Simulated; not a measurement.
# 1T-HgF2 monolayer in a perpendicular field

Aim: how the 1T-HgF2 monolayer screens a field along its normal, and what the field does to its bands. A positive field points along +c.

Method: plane-wave DFT, PBE-D3(BJ), built-in PAW.

## Step 1: Set-up

The cell holds 3 atoms: 2 F and 1 Hg. Cell: a = 2.568 Å, b = 2.568 Å, c = 35.393 Å, α = 90.0°, β = 90.0°, γ = 120.0°. Vacuum lies along c.

## Step 2: Relaxation

The starting cell is a guess, so the in-plane lattice and the atoms are relaxed first, with the slab cut off from its images along the normal.

The input, input.yaml:

```yaml
crystal:
  lattice:
    - [2.568164, 0.0, 0.0]
    - [-1.284082, 2.2240952651, 0.0]
    - [0.0, 0.0, 35.3925758558]
  atoms:
    - { symbol: F, position: [0.6666666667, 0.3333333333, 0.4690249183] }
    - { symbol: Hg, position: [0.0, 0.0, 0.5] }
    - { symbol: F, position: [0.3333333333, 0.6666666667, 0.5309750817] }
  periodic: [true, true, false]
kpoints:
  mp_grid: { grid: [12, 12, 1] }
hamiltonian:
  xc: pbe
  dispersion: d3bj
scf:
  occupations: { method: fermi_dirac, width: 0.05 }
  convergence: { dr2_threshold: 1.0e-09 }
relax:
  f_tol: 0.004
  max_steps: 90
  cell: {}
output:
  write_potential: true
  write_density: true
  volumetric_format: npy
```

On the command line:

```bash
$ dft run input.yaml --threads 2 --pin off --max-ram 3072MiB --backend cpu --events-out ev --progress --plain --runs-dir out
```

Numbers of over 12 decimals in the logs are rounded to 6 here.

The program printed:

```text
Warning: relax.cell: scf.convergence.dr2_threshold = 1e-9 eV is looser than the 2.01804256465e-10 eV advised for a relaxation that steers and ends on the stress (1e-10 eV for each atom of the cell: 3, times the square of relax.cell.stress_2d_tol = 0.05 N/m over 12.2 Å (the atoms' height at the walk's start and 5 Å past either face), 4.101e-2 GPa, over a crystal's default 0.05). What an SCF threshold leaves in a stress goes as its square root, and in the free energy as the threshold itself, and one threshold admits the most on a small cell: [figures from the program's tests cut] Set scf.convergence.dr2_threshold to 2.01804256465e-10 eV or tighter. [rest of the remark cut]
Engine: dft, x86_64-unknown-linux-gnu
Pseudopotentials: kind: paw
Pseudopotential: F, paw, valence charge 7, recommended cutoff 420 eV (normal), F.paw
Pseudopotential: Hg, paw, valence charge 20, recommended cutoff 420 eV (normal), Hg.paw
Functional definition: PBE
  parameter kappa = 0.804
  parameter beta = 0.066725
  exchange = pbe_x(kappa = kappa, mu = beta*pi^2/3)
  correlation = pbe_c(beta = beta)
Crystal: 3 atoms, lattice volume = 202.157 Å³
Basis set: ecut = 420 eV, 4037 PW (Γ), exchange–correlation on 36×36×480 points (8 copies of the dense FFT grid, shifted against one another)
Bands: 21, of which v1, the nominal top of the filled ones, is band 17 counted from 1 (16 counted from 0)
Symmetry: 12 space group operations
Space group: P-3m1 (ITA 164), of the structure as read, at distance tolerance 5.9e-5 Å
k-points: 19 of 144
Non-local potential: F, projectors of the file, l = 0: 2, l = 1: 2, l = 2: 1
Non-local potential: Hg, projectors of the file, l = 0: 3, l = 1: 2, l = 2: 2, l = 3: 1
PAW form: soft (Blöchl's): semilocal exchange-correlation on the pseudo side does not see the compensation charge
PAW one-centre angular grid: F, 110 points (default); XC on 64 Gauss nodes
PAW one-centre angular grid: Hg, 590 points (default); XC on 64 Gauss nodes
Initial density: superposition of atomic densities (neutral atoms: chi_scale 0, normalization atom), corrected by the library's trained network
Initial wavefunctions: pseudopotential atomic-orbital guess
Functional: x = pbe(κ = 0.804, μ = 0.219515), c = pbe(β = 0.066725)
SCF iter   1: F=—  HF=-15414.158206 eV  |F-HF|=—  |Δ(HF+E_count)|=         —  Δρ=1.12e-2  dr2=1.34e-1  ethr=1.77e-3  ⟨swp⟩=17.2  Hψ=4278  notcnv=0
preconditioner: auto → Resta (q_TF=auto, 2.027 Å⁻¹)  ε∞=1.5  [insulator: Δε(μ)=1.568 eV  Ē_g=18.574 eV  σ=0.050 eV  W_gap=1.00  n_scr=22 (ndim 8)  ℏωp=13.3 eV  f_vac=0.856  D(μ)=0.00/eV (n_scr^D=0)  ε∞_Penn≈1.5  vacuum switching on, ρ_ref=2.5e-2 e/Å³]
SCF iter   2: F=—  HF=-15414.126024 eV  |F-HF|=—  |Δ(HF+E_count)|=   3.22e-2  Δρ=4.04e-3  dr2=9.27e-3  ethr=3.95e-4  ⟨swp⟩=5.2  Hψ=1242  notcnv=0
SCF iter   3: F=—  HF=-15414.128088 eV  |F-HF|=—  |Δ(HF+E_count)|=   2.06e-3  Δρ=1.43e-3  dr2=1.24e-3  ethr=2.73e-5  ⟨swp⟩=4.3  Hψ=1141  notcnv=0
SCF iter   4: F=—  HF=-15414.128137 eV  |F-HF|=—  |Δ(HF+E_count)|=   4.87e-5  Δρ=4.57e-4  dr2=2.17e-4  ethr=3.64e-6  ⟨swp⟩=4.1  Hψ=1196  notcnv=0
SCF iter   5: F=—  HF=-15414.128129 eV  |F-HF|=—  |Δ(HF+E_count)|=   7.73e-6  Δρ=6.56e-5  dr2=3.59e-6  ethr=6.39e-7  ⟨swp⟩=4.5  Hψ=1086  notcnv=0
SCF iter   6: F=—  HF=-15414.127995 eV  |F-HF|=—  |Δ(HF+E_count)|=   1.34e-4  Δρ=2.56e-5  dr2=7.88e-7  ethr=1.06e-8  ⟨swp⟩=4.3  Hψ=1137  notcnv=0
SCF iter   7: F=—  HF=-15414.127995 eV  |F-HF|=—  |Δ(HF+E_count)|=   2.43e-7  Δρ=3.55e-6  dr2=1.56e-8  ethr=2.32e-9  ⟨swp⟩=3.2  Hψ=914  notcnv=0
SCF iter   8: F=-15414.127995 eV  HF=-15414.127995 eV  |F-HF|=4.00e-10  |Δ(HF+E_count)|=   1.49e-8  Δρ=4.80e-7  dr2=1.90e-10  ethr=2.94e-12  ⟨swp⟩=13.0  Hψ=4557  notcnv=0
SCF 1 converged in 8 iterations: F = -15414.127995 eV  dr2 = 1.90e-10
  greatest PAW one-centre occupation: 1.003 electrons in one spin orbital (limit 2), on the Hg atom at site 1 (counted from 0), in its partial waves of l = 1
relax step   1: F+E_penalty+E_count = -15414.12799495 eV  Δ(F+E_penalty+E_count) = +0.000e0 eV  max|allowed force component| = 2.046e1 eV/Å  Δτ_max = 0.0000 Å  P = +156.181 N/m  Ω = 202.157 Å³  fix = [c, alpha, beta]  reactions: c +0.000 N/m  (8 SCF iters, accepted)
Crystal: 3 atoms, lattice volume = 212.201 Å³
Basis set: ecut = 420 eV, 4265 PW (Γ), exchange–correlation on 36×36×480 points (8 copies of the dense FFT grid, shifted against one another)
Initial density: handed on by an earlier stage of this run
Initial wavefunctions: those handed on with the density
iter 1 solved again at ethr=1.73e-3 eV; its pass at ethr=3.10e-3 eV (dr2=5.90e-1 eV) is discarded
SCF iter   1: F=—  HF=-15422.230555 eV  |F-HF|=—  |Δ(HF+E_count)|=         —  Δρ=1.89e-2  dr2=5.86e-1  ethr=1.73e-3  ⟨swp⟩=1.4  Hψ=3540  notcnv=0
preconditioner: auto → Resta (q_TF=auto, 2.011 Å⁻¹)  ε∞=1.6  [insulator: Δε(μ)=1.400 eV  Ē_g=16.641 eV  σ=0.050 eV  W_gap=1.00  n_scr=22 (ndim 8)  ℏωp=13.0 eV  f_vac=0.849  D(μ)=0.00/eV (n_scr^D=0)  ε∞_Penn≈1.6  vacuum switching on, ρ_ref=2.0e-2 e/Å³]
SCF iter   2: F=—  HF=-15422.000409 eV  |F-HF|=—  |Δ(HF+E_count)|=   2.30e-1  Δρ=5.48e-3  dr2=3.34e-2  ethr=1.72e-3  ⟨swp⟩=5.3  Hψ=1102  notcnv=0
SCF iter   3: F=—  HF=-15421.992775 eV  |F-HF|=—  |Δ(HF+E_count)|=   7.63e-3  Δρ=1.23e-3  dr2=1.19e-3  ethr=9.82e-5  ⟨swp⟩=4.7  Hψ=1270  notcnv=0  defer=1
SCF iter   4: F=—  HF=-15421.992982 eV  |F-HF|=—  |Δ(HF+E_count)|=   2.07e-4  Δρ=3.72e-4  dr2=1.74e-4  ethr=3.50e-6  ⟨swp⟩=4.1  Hψ=1127  notcnv=0
SCF iter   5: F=—  HF=-15421.992961 eV  |F-HF|=—  |Δ(HF+E_count)|=   2.10e-5  Δρ=2.27e-4  dr2=6.45e-5  ethr=5.11e-7  ⟨swp⟩=3.6  Hψ=913  notcnv=0
SCF iter   6: F=—  HF=-15421.993078 eV  |F-HF|=—  |Δ(HF+E_count)|=   1.17e-4  Δρ=4.03e-5  dr2=1.86e-6  ethr=1.90e-7  ⟨swp⟩=3.7  Hψ=933  notcnv=0
SCF iter   7: F=—  HF=-15421.993047 eV  |F-HF|=—  |Δ(HF+E_count)|=   3.11e-5  Δρ=9.78e-6  dr2=7.31e-8  ethr=5.48e-9  ⟨swp⟩=3.3  Hψ=985  notcnv=0
SCF iter   8: F=—  HF=-15421.993047 eV  |F-HF|=—  |Δ(HF+E_count)|=   6.62e-8  Δρ=2.66e-6  dr2=8.06e-9  ethr=2.15e-10  ⟨swp⟩=3.7  Hψ=1071  notcnv=0
SCF iter   9: F=-15421.993047 eV  HF=-15421.993047 eV  |F-HF|=3.82e-11  |Δ(HF+E_count)|=   1.11e-9  Δρ=2.60e-7  dr2=5.91e-11  ethr=2.94e-12  ⟨swp⟩=14.2  Hψ=3841  notcnv=0
SCF 2 converged in 9 iterations: F = -15421.993047 eV  dr2 = 5.91e-11
  greatest PAW one-centre occupation: 1.001 electrons in one spin orbital (limit 2), on the Hg atom at site 1 (counted from 0), in its partial waves of l = 1
[...]
relax step  16: F+E_penalty+E_count = -15428.83806053 eV  Δ(F+E_penalty+E_count) = -2.188e-2 eV  max|allowed force component| = 5.110e-2 eV/Å  Δτ_max = 0.1274 Å  P = -0.575 N/m  Ω = 406.056 Å³  energy of the carried Pulay correction = -4.530e-2 eV  fix = [c, alpha, beta]  reactions: c -0.000 N/m  (9 SCF iters, accepted)
relax step  17: F+E_penalty+E_count = -15428.84425637 eV  Δ(F+E_penalty+E_count) = -6.196e-3 eV  max|allowed force component| = 1.413e-2 eV/Å  Δτ_max = 0.0078 Å  P = -0.008 N/m  Ω = 401.620 Å³  energy of the carried Pulay correction = -4.088e-2 eV  fix = [c, alpha, beta]  reactions: c -0.000 N/m  (7 SCF iters, accepted)
relax step  18: F+E_penalty+E_count = -15428.84379786 eV  Δ(F+E_penalty+E_count) = +4.585e-4 eV  max|allowed force component| = 1.627e-3 eV/Å  Δτ_max = 0.0051 Å  P = +0.006 N/m  Ω = 402.139 Å³  energy of the carried Pulay correction = -4.140e-2 eV  fix = [c, alpha, beta]  reactions: c +0.000 N/m  (6 SCF iters, accepted)
relax step  19: F+E_penalty+E_count = -15428.90230193 eV  Δ(F+E_penalty+E_count) = -5.850e-2 eV  max|allowed force component| = 6.189e-3 eV/Å  Δτ_max = 0.0000 Å  P = +0.675 N/m  Ω = 402.139 Å³  fix = [c, alpha, beta]  reactions: c +0.000 N/m  stress off target by 6.75e-1 N/m on what of the cell is left free  SCF on the basis re-selected at this cell (its energy is not comparable with the rows above)  (7 SCF iters)
relax step  20: F+E_penalty+E_count = -15428.90460322 eV  Δ(F+E_penalty+E_count) = -2.301e-3 eV  max|allowed force component| = 1.448e-3 eV/Å  Δτ_max = 0.0193 Å  P = +0.263 N/m  Ω = 408.093 Å³  energy of the carried Pulay correction = -2.527e-3 eV  fix = [c, alpha, beta]  reactions: c +0.000 N/m  (8 SCF iters, accepted)
relax step  21: F+E_penalty+E_count = -15428.90379463 eV  Δ(F+E_penalty+E_count) = +8.086e-4 eV  max|allowed force component| = 3.587e-3 eV/Å  Δτ_max = 0.0127 Å  P = +0.011 N/m  Ω = 411.910 Å³  energy of the carried Pulay correction = -4.320e-3 eV  fix = [c, alpha, beta]  reactions: c +0.000 N/m  (7 SCF iters, accepted)
iter 1 solved again at ethr=2.08e-6 eV; its pass at ethr=3.10e-3 eV (dr2=7.06e-4 eV) is discarded
SCF iter   1: F=—  HF=-15428.905479 eV  |F-HF|=—  |Δ(HF+E_count)|=         —  Δρ=1.32e-4  dr2=6.47e-6  ethr=2.08e-6  ⟨swp⟩=4.5  Hψ=4130  notcnv=0
preconditioner: auto → Resta (q_TF=auto, 1.800 Å⁻¹)  ε∞=1.5  [insulator: Δε(μ)=1.860 eV  Ē_g=13.207 eV  σ=0.050 eV  W_gap=1.00  n_scr=20 (ndim 8)  ℏωp=9.3 eV  f_vac=0.866  D(μ)=0.00/eV (n_scr^D=0)  ε∞_Penn≈1.5  vacuum switching on, ρ_ref=1.3e-2 e/Å³]
SCF iter   2: F=—  HF=-15428.907292 eV  |F-HF|=—  |Δ(HF+E_count)|=   1.81e-3  Δρ=6.21e-5  dr2=2.77e-6  ethr=1.90e-8  ⟨swp⟩=3.3  Hψ=979  notcnv=0
SCF iter   3: F=—  HF=-15428.908015 eV  |F-HF|=—  |Δ(HF+E_count)|=   7.22e-4  Δρ=3.28e-5  dr2=6.49e-7  ethr=8.15e-9  ⟨swp⟩=3.3  Hψ=785  notcnv=0
SCF iter   4: F=—  HF=-15428.908343 eV  |F-HF|=—  |Δ(HF+E_count)|=   3.28e-4  Δρ=2.40e-6  dr2=6.28e-9  ethr=1.91e-9  ⟨swp⟩=3.0  Hψ=789  notcnv=0
iter 5 met the thresholds in force, and the SCF goes on: an eigenvalue changes by 2.96 meV, over its tolerance of 1.05 meV (output.eigenvalues, Limitations)
SCF iter   5: F=-15428.908348 eV  HF=-15428.908348 eV  |F-HF|=4.16e-7  |Δ(HF+E_count)|=   4.98e-6  Δρ=3.92e-7  dr2=2.03e-10  ethr=2.94e-12  ⟨swp⟩=21.1  Hψ=3757  notcnv=0
iter 6 met the thresholds in force, and the SCF goes on: an eigenvalue changes by 6.21 meV, over its tolerance of 1.01 meV (output.eigenvalues, Limitations)
SCF iter   6: F=-15428.908348 eV  HF=-15428.908348 eV  |F-HF|=3.48e-8  |Δ(HF+E_count)|=   3.81e-7  Δρ=6.76e-8  dr2=1.16e-11  ethr=1.00e-12  ⟨swp⟩=9.9  Hψ=2739  notcnv=0
Mixer restart at iter 6: flushing history
SCF iter   7: F=-15428.908348 eV  HF=-15428.908348 eV  |F-HF|=1.82e-11  |Δ(HF+E_count)|=   3.48e-8  Δρ=2.42e-8  dr2=3.77e-12  ethr=1.00e-12  ⟨swp⟩=9.1  Hψ=2477  notcnv=0
SCF 22 converged in 7 iterations: F = -15428.908348 eV  dr2 = 3.77e-12
relax step  22: F+E_penalty+E_count = -15428.90834839 eV  Δ(F+E_penalty+E_count) = -4.554e-3 eV  max|allowed force component| = 3.110e-3 eV/Å  Δτ_max = 0.0000 Å  P = +0.044 N/m  Ω = 411.910 Å³  fix = [c, alpha, beta]  reactions: c +0.000 N/m  stress off target by 4.38e-2 N/m on what of the cell is left free  SCF on the basis re-selected at this cell (its energy is not comparable with the rows above)  (7 SCF iters)
basis re-selected at this cell: Δ(F+E_penalty+E_count) = -4.554e-3 eV, ΔP = +0.033 N/m vs the last step (what re-selecting the basis moved, of the pressure what is left beyond the Pulay correction that the steps carried, after the strain that the cell walked since its last selection, with what the two solves' SCF thresholds leave and, on support functions, any second-order correction that the steps lacked; it is no m [...]
WARN: The output density's exchange-correlation potential varies sharply where the density is thin. Do not read a vacuum level from v_tot or v_xc, or from such a field of the output density. On a cell that repeats whose density bears no net charge and no dipole along the vacuum's axis use v_es (v_loc + v_h of the components); under efield.dipole_correction with no amplitude use v_es + v_field, which holds any externa [...]
SCF converged after 7 iterations
an eigenvalue changed by more than its tolerance at an iteration that met the thresholds in force, so the SCF went on 2 times, its first undamped step at iteration 6: the last check found none over its tolerance
Free energy (F): -15428.908348 eV
Harris-Foulkes:  -15428.908348 eV  (|F-HF|=1.82e-11)
Internal energy: -15428.908348 eV  (E = F + TS)
E sigma→0 (E₀):  -15428.908348 eV
Fermi energy:    -7.199386 eV
--- Per-component energies (eV) ---
  E_band       = -1005.311580
  E_kinetic    = 1011.135686
  E_local      = -75244.164715  (includes V_loc(G=0)·N_el)
  E_nonlocal   = 223.991081
  E_hartree    = 37018.670321
  E_xc         = -376.435179
  E_vxc        = -462.030450  (∫ρ·V_xc dr)
  E_paw        = -10345.284451  (= ΣΔE_a)
  E_vpaw       = -571.589371  (= ΣTr[D̂ρ^β])
  E_aug_tail   = 0.005272  (compensation charges beyond the density's cutoff)
  E_ewald      = 32283.421004
  E_disp       = -0.247368  (pairwise vdW)
  E_smearing   = -0.000000  (= −TS)
  E_closure    = 0.000000  (closes the sum)
  Σ components = -15428.908348   (vs F -15428.908348, Δ=0.00e0)
--- Forces (eV/Å), atoms counted from 1 ---
  atom   1  F      0.00000000    -0.00000000     0.00310999
  atom   2  Hg    -0.00000000     0.00000000     0.00000000
  atom   3  F     -0.00000000     0.00000000    -0.00310999
  max |Σ_I F_I| component: 4.63e-18 eV/Å
--- 2D stress c σ (N/m, compression-positive) ---
        0.043838       0.000000       0.000000
        0.000000       0.043838       0.000000
        0.000000       0.000000       0.000000
  P = ½ c Tr σ = 0.0438 N/m
--- Band table (eV; the first three rows and the last of 19) ---
  k-point 0: bands = [... 13 lower, -10.0851, -9.7213, -8.1836, -8.1836, -6.3233, -1.7321 (-1.7321°), -0.1780, 0.0854]
  k-point 1: bands = [... 13 lower, -9.8638, -9.6888, -8.2874, -8.2105, -6.1547, -1.5980 (-1.5980°), -0.0848, 0.1911]
  k-point 2: bands = [... 13 lower, -9.7838, -9.6182, -8.5499, -8.2728, -5.6936, -1.2262 (-1.2262°), 0.1891, 0.5064]
  k-point 18: bands = [... 13 lower, -10.1409, -10.1409, -8.7967, -8.7967, -3.2964, 1.5766, 1.7800, 1.7800]
  ° read free of the cell's end (the report's vacuum.weakly_bound_levels)
--- Relaxed structure (18 steps of the walk, 18 accepted, 4 SCFs on fresh bases) ---
  F+E_penalty+E_count = -15428.90834839 eV   max|allowed force component| = 3.110e-3 eV/Å   (the final SCF, on the basis selected at the relaxed cell)
  cell:  # Å, volume = 411.9102 Å³
    - [3.665894, 0, 0]
    - [-1.832947, 3.174757, 0]
    - [0, 0, 35.3925758558]
  atoms:
    - { symbol: F, position: [0.666667, 0.333333, 0.471332] }
    - { symbol: Hg, position: [0, 0, 0.500000] }
    - { symbol: F, position: [0.333333, 0.666667, 0.528668] }
```

Run time: 63 s. Hardware: 2 threads of Intel Xeon Platinum 8488C (Sapphire Rapids), shared host; peak memory 0.69 GiB; 2 min of CPU time.

The steps of the relaxation:

```csv
step,energy less that of the first step (eV),largest force component (eV/Å),volume (Å³)
1,0.0000,20.4556,202.16
2,-7.8651,10.1541,212.20
3,-11.6306,3.8292,229.11
4,-12.8523,1.4735,250.71
5,-13.2067,0.3875,273.11
6,-13.2206,0.0961,275.95
7,-13.2220,0.0007,275.42
8,-13.2221,0.0001,275.28
9*,-13.7150,0.0215,275.28
10,-14.0396,0.0352,298.76
11,-14.2495,0.1331,323.26
12,-14.3252,0.1090,348.67
13,-14.3252,0.0017,351.33
14*,-14.5739,0.0087,351.33
15,-14.6882,0.2014,378.49
16,-14.7101,0.0511,406.06
17,-14.7163,0.0141,401.62
18,-14.7158,0.0016,402.14
19*,-14.7743,0.0062,402.14
20,-14.7766,0.0014,408.09
21,-14.7758,0.0036,411.91
22*,-14.7804,0.0031,411.91
```

Relaxation steps marked * repeat the geometry before them on a plane-wave basis chosen anew for their cell, so energy and pressure can jump there.

Forces are held to the 12 operations that the run works with; a distortion that breaks them can't arise in this run.

```csv
cell as run,before,after,change
a (Å),2.568,3.666,+42.7 %
b (Å),2.568,3.666,+42.7 %
```

The atoms that moved most (Å, along periodic axes as changes of fractional coordinates times the final cell, across vacuum about the mean position):

```csv
atom,dx,dy,dz,length
F3,0.000,0.000,-0.082,0.082
F1,0.000,0.000,0.082,0.082
```

The relaxed structure:

```cif
data_structure
_symmetry_space_group_name_H-M 'P 1'
_symmetry_Int_Tables_number 1
_cell_length_a 3.6659
_cell_length_b 3.6659
_cell_length_c 35.3926
_cell_angle_alpha 90.000
_cell_angle_beta 90.000
_cell_angle_gamma 120.000
_cell_volume 411.91
loop_
_atom_site_label
_atom_site_type_symbol
_atom_site_fract_x
_atom_site_fract_y
_atom_site_fract_z
_atom_site_occupancy
F1 F 0.66667 0.33333 0.47133 1
Hg2 Hg 0.00000 0.00000 0.50000 1
F3 F 0.33333 0.66667 0.52867 1
```

This step gave:

| Item | Value |
| --- | --- |
| gap on the k-mesh | 1.860 eV |

The lattice constant a goes from 2.568 to 3.666 Å.

(Continued in part 2 of 2.)

[Logs are printed without paths, hosts, clocks, repeated set-up lines and the standing remarks that a program may print on its own settings, such as how far it seeks lower states.]

[Hosts, paths, dates, database ids (printed as entryN), source tags and the programs' standing remarks are cut or masked in the printed files.]

[Maps of the electrostatic potential energy from the program leave out the sawtooth potential of an applied field or a dipole correction, so their vacuum need not be flat; planar profiles and work functions include it.]
